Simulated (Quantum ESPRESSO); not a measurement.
# MnPt: energy over the lowest, ferro ++ against volume, fitted and tested on a withheld row

System: MnPt, 2 Mn and 2 Pt in the cell, space group P4/mmm. From the study “MnPt: orders under volume”.

Method: PBE; plane waves with GBRV 1.5 PBE potentials (Quantum ESPRESSO 7.5). Settings shared by all rows: cutoff 544.23 eV, 8×8×8 k-mesh, fermi-dirac occupations, smearing width 0.05 eV.

Results; the value marked ? is withheld:

```csv
volume (factor),"energy over the lowest, ferro ++ (meV an atom)"
0.91,280.3
0.94,224.7
0.97,?
1,170.2
1.03,166.5
1.06,175.5
1.09,195.2
```

**Question.** Fit the rows given and predict the energy over the lowest, ferro ++ at volume = 0.97 factor.

**Law.** Energy against volume follows the Birch–Murnaghan form, which is a polynomial in the Eulerian strain: third order, a cubic in t = (V/1)^(−2/3) − 1. In symbols, E = c0 + c1 t + c2 t² + c3 t³, with energy over the lowest, ferro ++ in meV an atom.

**Fit.** Least squares on 6 rows gives c0 = 170.309, c1 = 541.291, c2 = 17738 and c3 = 746.283.

```
volume (factor)          t  computed     fit  computed − fit
           0.91   0.064892     280.3  280.33           -0.03
           0.94   0.042113     224.7  224.62            0.08
              1          0     170.2  170.31           -0.11
           1.03  -0.019513     166.5  166.50            0.00
           1.06  -0.038101     175.5  175.39            0.11
           1.09  -0.055833     195.2  195.25           -0.05
```

The slope vanishes at t = -0.01527, so the minimum lies at V = 1 × (1 + t)^(−3/2) = 1.023. That is the minimum of this magnetic state alone.

Shape and fractional positions are held, so this modulus can lie above that of a cell free to relax.

**Prediction.** At volume = 0.97 factor, t = 0.020514, so the law predicts 188.88 meV an atom. The computed value is 188.8 meV an atom, 0.08 below the prediction. The row lies between fitted rows, so this is an interpolation. The miss is about equal to the rms residual of the fit, 0.07.

Measured cost of this study's runs, whether or not they are used above (Quantum ESPRESSO's pw.x, SCF, MnPt, 4 atoms, k-mesh 8×8×8, cutoff 544.2 eV), all on 4 MPI ranks of Arm Neoverse V2, shared host:

| level | runs | wall time |
| --- | --- | --- |
| PBE, spin-polarised | 14 | 43 to 55 s each |
| PBE | 7 | 19 to 24 s each |

[Logs and program files are shortened in this print: banners, set-up blocks, solver, clock and traceback lines can be left out without a mark of their own.]

[Logs are printed without paths, hosts, clocks, repeated set-up lines and the standing remarks that a program may print on its own settings, such as how far it seeks lower states.]

[Hosts, paths, dates, database ids (printed as entryN), source tags and the programs' standing remarks are cut or masked in the printed files.]

[Where a cell is said to come from a database of computed structures, the database is the Materials Project.]
